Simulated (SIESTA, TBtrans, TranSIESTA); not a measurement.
# Sn chain with two P atoms in line: electron transport, part 5 of 5

Aim: the current through Sn chain with two P atoms in line as the bias grows, with the potential solved under bias. The current runs along the third cell vector; the first and last atoms are layers of the leads.

SIESTA 5.4.2, TranSIESTA 5.4.2 and TBtrans 5.4.2; PBE, numerical atomic orbitals (DZP), PseudoDojo norm-conserving files converted to PSML; Green functions with half-infinite leads (the session's first sound run).

So far, transmission at the Fermi level: step 4 (T(E) at 0 V, case first run) 2.61; step 6 (bias 0.2 V) 2.62; step 8 (bias 0.4 V) 2.62; step 10 (bias 0.6 V) 2.64; step 11 (bias 0.8 V) 2.63.

## 13. Transmission and current under bias, bias 1 V

This step: PBE, numerical atomic orbitals (DZP), PseudoDojo norm-conserving files converted to PSML; open system by non-equilibrium Green functions (TBtrans 5.4.2).

File TBT.fdf:

```
TS.Voltage 1.0 eV
%block TBT.k
  1 0 0 0.0
  0 1 0 0.0
  0 0 1 0.0
%endblock TBT.k
%block TBT.Contour.line
  from -2.0125 eV to 2.0125 eV
  delta 0.025 eV
  method mid-rule
%endblock TBT.Contour.line
TBT.T.Bulk true
TBT.DOS.Gf true
TBT.T.Eig 3
TBT.Elecs.Eta 0.0001 eV
TBT.DOS.A true
TBT.Current.Orb true
%include DEV.fdf
```

Run with:

```sh
$ OMP_NUM_THREADS=1 mpirun -n 2 tbtrans TBT.fdf > main.tbt1.out
```

What it wrote:

```text
[set-up: chosen lines alone; mixer, timer, moment and ruler lines and repeats of a warning are left out throughout]
                           *  WELCOME TO TBtrans  *
reinit: Reading from file TBT.fdf
reinit: System Label: DEV
tbt: Number of transport k-points = 1
tbt: Electronic temperature (reference)             =  300.0000 K
tbt: Voltage                                        =    1.0000 Volts
tbt:           >> Electrodes <<
tbt: >> Left
tbt:   Chemical shift                               =    0.500000 eV
tbt:   Electronic temperature                       =  300.000000 K
[...]
tbt:   Chemical shift                               =   -0.500000 eV
tbt:   Electronic temperature                       =  300.000000 K
tbt:   Electrode self-energy imaginary Eta          =  0.1000E-03 eV
ts:              >> TBtrans contour <<
 Left principal cell is perfect!
 Right principal cell is perfect!
Region (6): [A]-device
  [ 4 -- 9 ]
  [ 1 -- 3 ]
  [ 4 -- 5 ]
  [ 10 -- 12 ]
  [ 8 -- 9 ]
Region (3): [TRI] device region
tbt: [memory] sum of electrode and sparse: 869.328 kB
tbt: Estimated file size of DEV.TBT.nc: 4.582 MB
[...]
Currents (ensure entire Fermi function window):
Left -> Right, V [V] / I [A]:  1.00000     V / 0.773623E-04 A
Left -> Right, V [V] / P [W]:  1.00000     V / -.336016E-04 W
```

It took 2.2 s on 2 MPI ranks of Arm Neoverse V2, shared host; peak memory 0.2 GiB.

One spin; bias 1 V. Transmission against energy, zero at the mean Fermi level:

energy (eV), transmission and a bar from the least value:
```
   -2.000       0.49 
   -1.900       0.53 #
   -1.800       0.56 #
   -1.700       0.59 #
   -1.600       0.61 #
   -1.500       0.63 ##
   -1.400       0.64 ##
   -1.300       0.66 ##
   -1.200       0.67 ##
   -1.100       0.68 ##
   -1.000       0.70 ###
   -0.900       0.71 ###
   -0.800       0.72 ###
   -0.700       0.73 ###
   -0.600       0.74 ###
   -0.500       0.75 ###
   -0.400       0.76 ###
   -0.300       1.60 ##############
   -0.200       2.30 ######################
   -0.100       2.31 #######################
    0.000       2.30 ######################
    0.100       2.29 ######################
    0.200       2.30 #######################
    0.300       2.32 #######################
    0.400       2.35 #######################
    0.500       2.38 #######################
    0.600       2.41 ########################
    0.700       2.44 ########################
    0.800       2.48 #########################
    0.900       2.53 #########################
    1.000       2.58 ##########################
    1.100       2.63 ###########################
    1.200       2.68 ###########################
    1.300       2.73 ############################
    1.400       2.79 #############################
    1.500       2.83 #############################
    1.600       2.87 ##############################
    1.700       2.89 ##############################
    1.800       2.90 ##############################
    1.900       2.90 ##############################
    2.000       2.89 ##############################
```

The current is 155 μA for both spins, so I/V is 2.00 G0. TBtrans prints one spin, half of that.

## 14. The series together

Results by setting:

```
bias (V)  current (A, both spins)
     0.2                  4.05e-5
     0.4                  8.13e-5
     0.6                  1.22e-4
     0.8                  1.59e-4
       1                  1.55e-4
```

The runs together. The transmission by energy, zero at the mean Fermi level:

```
energy (eV)    0.2    0.4    0.6    0.8      1
     -2.000  0.537  0.531  0.521  0.504  0.488
     -1.800  0.572  0.569  0.564  0.558  0.562
     -1.600  0.601  0.599  0.597  0.595  0.608
     -1.400  0.626  0.625  0.624  0.625  0.643
     -1.200  0.649  0.649  0.649  0.651  0.672
     -1.000  0.670  0.670  0.671  0.674  0.697
     -0.800  0.691  0.691  0.692  0.696  0.719
     -0.600   2.51   1.54  0.713  0.717  0.739
     -0.400   2.61   2.56   2.45   1.67  0.759
     -0.200   2.63   2.64   2.67   2.74   2.30
      0.000   2.62   2.62   2.64   2.63   2.30
      0.200   2.61   2.61   2.60   2.56   2.30
      0.400   2.61   2.60   2.59   2.54   2.35
      0.600   2.62   2.61    2.6   2.55   2.41
      0.800   2.64   2.64   2.62   2.58   2.48
      1.000   2.68   2.67   2.66   2.62   2.58
      1.200   2.72   2.71   2.70   2.68   2.68
      1.400   2.76   2.76   2.75   2.74   2.79
      1.600   2.81   2.81   2.80   2.81   2.87
      1.800   2.85   2.85   2.85   2.86   2.90
      2.000   2.88   2.88   2.88   2.89   2.89
```

## 15. The I-V curve, case first run

This step: PBE, numerical atomic orbitals (DZP), PseudoDojo norm-conserving files converted to PSML; open system by non-equilibrium Green functions (SIESTA post-processed).

The currents of all voltages are gathered, beside the estimate that a fixed zero-bias T(E) would give.

The current through one cell, both spins by bias:

```
bias (V)  self-consistent (μA)  from the zero-bias transmission (μA)
   0.000                     0                                     0
   0.200                  40.5                                  40.5
   0.400                  81.3                                  81.0
   0.600                   122                                   121
   0.800                   159                                   162
   1.000                   155                                   203
```

## 16. The junction at zero bias: split = 0.1

This step: PBE, numerical atomic orbitals (DZP), PseudoDojo norm-conserving files converted to PSML; open system by non-equilibrium Green functions (TranSIESTA 5.4.2).

Changed here: split 0.1. The split norm shapes the second zeta. The electrode was run again at this level first.

File DEV.fdf:

```
SystemLabel DEV
NumberOfAtoms 12
NumberOfSpecies 2
%block ChemicalSpeciesLabel
  1 50 Sn
  2 15 P
%endblock ChemicalSpeciesLabel
LatticeConstant 1.0 Ang
%block LatticeVectors
  9.000000 0.000000 0.000000
  0.000000 9.000000 0.000000
  0.000000 0.000000 31.538600
%endblock LatticeVectors
AtomicCoordinatesFormat Ang
%block AtomicCoordinatesAndAtomicSpecies
  4.500000 4.500000 1.375000 1
  4.500000 4.500000 4.125000 1
  4.500000 4.500000 6.875000 1
  4.500000 4.500000 9.625000 1
  4.500000 4.500000 12.375000 1
  4.500000 4.500000 14.749300 2
  4.500000 4.500000 16.789300 2
  4.500000 4.500000 19.163600 1
  4.500000 4.500000 21.913600 1
  4.500000 4.500000 24.663600 1
  4.500000 4.500000 27.413600 1
  4.500000 4.500000 30.163600 1
%endblock AtomicCoordinatesAndAtomicSpecies
XC.Functional GGA
XC.Authors PBE
PAO.BasisSize DZP
PAO.EnergyShift 0.01 Ry
PAO.SplitNorm 0.1
Mesh.Cutoff 250 Ry
ElectronicTemperature 300 K
Spin non-polarized
MaxSCFIterations 200
SCF.MustConverge true
SCF.DM.Tolerance 0.002
SCF.H.Tolerance 0.03 eV
TS.SCF.DM.Tolerance 0.0001
TS.SCF.H.Tolerance 2.205e-04 Ry
SCF.Mixer.Method Pulay
SCF.Mixer.Weight 0.1
SCF.Mixer.History 10
WriteMullikenPop 1
%block kgrid.MonkhorstPack
  1 0 0 0.0
  0 1 0 0.0
  0 0 5 0.0
%endblock kgrid.MonkhorstPack
%block TS.Elecs
  Left
  Right
%endblock TS.Elecs
%block TS.Elec.Left
  HS ELEC.TSHS
  DM-init bulk
  chemical-potential Left
  semi-inf-direction -A3
  electrode-position 1
  bulk true
  Eta 0.0001 eV
  Out-of-core true
  tbt.Out-of-core false
%endblock TS.Elec.Left
%block TS.Elec.Right
  HS ELEC.TSHS
  DM-init bulk
  chemical-potential Right
  semi-inf-direction +A3
  electrode-position end -1
  bulk true
  Eta 0.0001 eV
  Out-of-core true
  tbt.Out-of-core false
%endblock TS.Elec.Right
%block TS.ChemPots
  Left
  Right
%endblock TS.ChemPots
%block TS.ChemPot.Left
  mu V/2
  contour.eq
    begin
      C-Left
      T-Left
    end
%endblock TS.ChemPot.Left
%block TS.Contour.C-Left
  part circle
  from -50.0 eV + V/2 to -10 kT + V/2
  points 25
  method g-legendre
%endblock TS.Contour.C-Left
%block TS.Contour.T-Left
  part tail
  from prev to inf
  points 10
  method g-fermi
%endblock TS.Contour.T-Left
%block TS.ChemPot.Right
  mu -V/2
  contour.eq
    begin
      C-Right
      T-Right
    end
%endblock TS.ChemPot.Right
%block TS.Contour.C-Right
  part circle
  from -50.0 eV - V/2 to -10 kT - V/2
  points 25
  method g-legendre
%endblock TS.Contour.C-Right
%block TS.Contour.T-Right
  part tail
  from prev to inf
  points 10
  method g-fermi
%endblock TS.Contour.T-Right
TS.Elecs.Neglect.Principal true
TS.Contours.Eq.Pole 2.5 eV
%block TS.Contours.nEq
  neq
%endblock TS.Contours.nEq
%block TS.Contour.nEq.neq
  part line
  from -|V|/2 - 5 kT to |V|/2 + 5 kT
  delta 0.02 eV
  method mid-rule
%endblock TS.Contour.nEq.neq
SaveElectrostaticPotential true
DM.UseSaveDM true
SolutionMethod transiesta
TS.Voltage 0 eV
TS.SCF.dQ.Converge false
TS.Contours.nEq.Eta 0.005 eV
```

Run with:

```sh
$ OMP_NUM_THREADS=1 mpirun -n 2 siesta DEV.fdf > main.v0.scf0.out
```

What it wrote:

```text
[...]
initatomlists: Number of atoms, orbitals, and projectors:     12   206   216
siesta: k-grid: Number of k-points = 3
ts: Voltage                                         =    0.0000 Volts
Attempting to read DM, EDM from TSDE file... Failed...
Attempting to read DM from file... Failed...
InitMesh: MESH = 90 x 90 x 300 = 2430000
[...]
iscf     Eharris(eV)        E_KS(eV)     FreeEng(eV)     dDmax    Ef(eV) dHmax(eV)
[...]
ts-scf:   10   -25815.599779   -25815.831780   -25815.831780  0.005136 -4.132349  0.033256
[...]
ts-q:    64.936    40.929     1.071    40.929     1.071  0.704E-02
ts-scf:   13   -25815.898024   -25815.897614   -25815.897614  0.000011 -4.132349  0.000065
[...]
SCF Convergence by DM+H criterion
max |DM_out - DM_in|         :     0.0000111880
max |H_out - H_in|      (eV) :     0.0000645758
     Q(TS) - Q(dev)          :     0.0070432433
SCF cycle converged after 13 iterations
Total charge                  [Q]  :    150.00704
Excess charge                [dQ]  :  7.04324E-03
siesta:         Total =  -21792.250175
siesta:         Fermi =      -4.132349
dhscf: Vacuum level (max, mean) =    0.423071    0.086418 eV
Job completed
```

The job ended after 34 s (2 MPI ranks; peak memory 0.72 GiB).

Numbers from this step:

- excess charge of the open region: 0.00704 e

The open region is not held to a fixed charge; it ends 0.0070 electron over neutrality, which is small.

## 17. T(E) at 0 V: split = 0.1

This step: PBE, numerical atomic orbitals (DZP), PseudoDojo norm-conserving files converted to PSML; open system by non-equilibrium Green functions (TBtrans 5.4.2).

Edit TBT.fdf of step 13 so:

```diff
@@ -1,2 +1,2 @@
-TS.Voltage 1.0 eV
+TS.Voltage 0 eV
 %block TBT.k
```

Run with:

```sh
$ OMP_NUM_THREADS=1 mpirun -n 2 tbtrans TBT.fdf > main.v0.tbt0.out
```

What it wrote:

```text
[set-up: chosen lines alone; mixer, timer, moment and ruler lines and repeats of a warning are left out throughout]
                           *  WELCOME TO TBtrans  *
reinit: Reading from file TBT.fdf
reinit: System Label: DEV
tbt: Number of transport k-points = 1
tbt: Electronic temperature (reference)             =  300.0000 K
tbt: No applied bias
tbt:           >> Electrodes <<
tbt: >> Left
tbt:   Chemical shift                               =    0.000000 eV
tbt:   Electronic temperature                       =  300.000000 K
[...]
tbt:   Chemical shift                               =    0.000000 eV
tbt:   Electronic temperature                       =  300.000000 K
tbt:   Electrode self-energy imaginary Eta          =  0.1000E-03 eV
ts:              >> TBtrans contour <<
 Left principal cell is perfect!
 Right principal cell is perfect!
Region (6): [A]-device
  [ 4 -- 9 ]
  [ 1 -- 3 ]
  [ 4 -- 5 ]
  [ 10 -- 12 ]
  [ 8 -- 9 ]
Region (3): [TRI] device region
tbt: [memory] sum of electrode and sparse: 869.328 kB
tbt: Estimated file size of DEV.TBT.nc: 4.582 MB
[...]
Currents (ensure entire Fermi function window):
Left -> Right, V [V] / I [A]:  0.00000     V /  0.00000     A
Left -> Right, V [V] / P [W]:  0.00000     V /  0.00000     W
```

Wall time 2.2 s (2 MPI ranks); peak memory 0.2 GiB.

Numbers from this step:

```
transmission at the Fermi level : 2.610
conductance                     : 2.610 G₀
thermopower                     : 0.1246 μV/K
```

One spin. The transmission by energy, zero at the Fermi level:

```
energy (eV)  transmission
     -2.000         0.534
     -1.900         0.552
     -1.800         0.569
     -1.700         0.583
     -1.600         0.597
     -1.500         0.610
     -1.400         0.622
     -1.300         0.633
     -1.200         0.644
     -1.100         0.655
     -1.000         0.665
     -0.900         0.675
     -0.800          1.70
     -0.700          2.55
     -0.600          2.60
     -0.500          2.62
     -0.400          2.62
     -0.300          2.62
     -0.200          2.62
     -0.100          2.62
      0.000          2.61
      0.100          2.61
      0.200          2.60
      0.300          2.60
      0.400          2.61
      0.500          2.61
      0.600          2.62
      0.700          2.63
      0.800          2.64
      0.900          2.66
      1.000          2.67
      1.100          2.69
      1.200          2.71
      1.300          2.74
      1.400          2.76
      1.500          2.78
      1.600          2.80
      1.700          2.82
      1.800          2.84
      1.900          2.86
      2.000          2.88
```

The conductance is 2.61 G0, within 0.5 % of that of the case first run. The largest eigenchannels at the Fermi level pass 0.93, 0.93 and 0.76.

## 18. The I-V curve, case split 0.1

This step: PBE, numerical atomic orbitals (DZP), PseudoDojo norm-conserving files converted to PSML; open system by non-equilibrium Green functions (SIESTA post-processed).

Table of current through one cell, both spins by bias:

```
bias (V)  self-consistent (μA)  from the zero-bias transmission (μA)
   0.000                     0                                     0
   0.200                  40.5                                  40.5
   0.400                  81.3                                  80.9
```

## 19. What came out

```
conductance, first run      : 2.61 G₀
conductance, split 0.1      : 2.61 G₀
current at 1 V, first run   : 155 μA
current at 0.4 V, split 0.1 : 81.3 μA
```

**Reading.** The junction conducts 2.61 G0 at zero bias and carries 155 μA at 1 V. In the case first run the junction passes 87 % of what the lead's channels allow, close to ballistic. At 1 V the self-consistent current is 0.76 times what the zero-bias transmission gives. The geometry stands as built, unrelaxed. The leads are evenly spaced chains of single atoms, an idealisation: real ones can dimerise or buckle, and some carry moments. Of the session's 22 records, 6 are not shown: repeated electrode runs and relaxations, cycles of the same form as earlier ones, some side tests of settings, or summaries that rest on unsound runs.

[Logs are printed without paths, hosts, clocks, repeated set-up lines and the standing remarks that a program may print on its own settings, such as how far it seeks lower states.]

[Hosts, paths, dates, database ids (printed as entryN), source tags and the programs' standing remarks are cut or masked in the printed files.]

[The hand estimate by Mott's formula is printed only where it lies within 25 % of the full integral.]
